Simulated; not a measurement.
```json
{"subject": "Simulated STM of Au(100)-c(2x2)-Cl, top site", "lattice_ang": [[4.08, 0.0, 0.0], [0.0, 4.08, 0.0], [0.0, 0.0, 25.5471]], "atoms": [["Au", 0.0, 0.5, 0.3327], ["Au", 0.5, 0.0, 0.3327], ["Au", 0.0, 0.0, 0.4126], ["Au", 0.5, 0.5, 0.4126], ["Au", 1.0, 0.5, 0.4968], ["Au", 0.5, 0.0, 0.4968], ["Au", 1.0, 0.0, 0.58], ["Au", 0.5, 0.5, 0.5794], ["Cl", 1.0, 0.0, 0.671]], "method": "plane-wave DFT, PBE, built-in PAW; Tersoff-Hamann images (and 1 further level or step)", "program": "unnamed code", "settings_of_one_run": "cutoff 420 eV, 14×14×1 k-mesh, Fermi-Dirac occupations, smearing width 0.05 eV, surface Au(100)-c(2x2)-Cl, top site, biases (-0.3, -1, -2, 0.3, 1, 2) V, heights (3, 4.5) Å", "cost": "4 runs, 3.1 min in all on 4 threads of Arm Neoverse V2, shared host (the runs of this entry)", "notes": "This run has no spin polarisation although its electron count is odd. The program’s warnings: published levels not confirmed and xc potential rough in thin density. The in-plane cell was held at the value typed in, not relaxed. Spin-orbit coupling is left out, which matters for the bands of elements this heavy.", "results": {"work_function": "7.02 eV", "filled_states_sample_bias_minus_0p3_v_setpoint_the_mean_density_at_3_a": "corrugation 1.3 Å, highest over Cl", "filled_states_sample_bias_minus_0p3_v_setpoint_the_mean_density_at_4p5_a": "corrugation 0.73 Å, highest over Cl", "filled_states_sample_bias_minus_1_v_setpoint_the_mean_density_at_3_a": "corrugation 0.89 Å, highest over Cl", "filled_states_sample_bias_minus_1_v_setpoint_the_mean_density_at_4p5_a": "corrugation 0.45 Å, highest over Cl", "filled_states_sample_bias_minus_2_v_setpoint_the_mean_density_at_3_a": "corrugation 0.70 Å, highest over Cl", "filled_states_sample_bias_minus_2_v_setpoint_the_mean_density_at_4p5_a": "corrugation 0.33 Å, highest over Cl", "empty_states_sample_bias_plus_0p3_v_setpoint_the_mean_density_at_3_a": "corrugation 1.5 Å, highest over Cl", "empty_states_sample_bias_plus_0p3_v_setpoint_the_mean_density_at_4p5_a": "corrugation 0.79 Å, highest over Cl", "empty_states_sample_bias_plus_1_v_setpoint_the_mean_density_at_3_a": "corrugation 1.2 Å, highest over Cl", "empty_states_sample_bias_plus_1_v_setpoint_the_mean_density_at_4p5_a": "corrugation 0.49 Å, highest over Cl", "empty_states_sample_bias_plus_2_v_setpoint_the_mean_density_at_3_a": "corrugation 1.2 Å, highest over Cl", "empty_states_sample_bias_plus_2_v_setpoint_the_mean_density_at_4p5_a": "corrugation 0.49 Å, highest over Cl"}}
```

[Logs are printed without paths, hosts, clocks, repeated set-up lines and the standing remarks that a program may print on its own settings, such as how far it seeks lower states.]

[Hosts, paths, dates, database ids (printed as entryN), source tags and the programs' standing remarks are cut or masked in the printed files.]
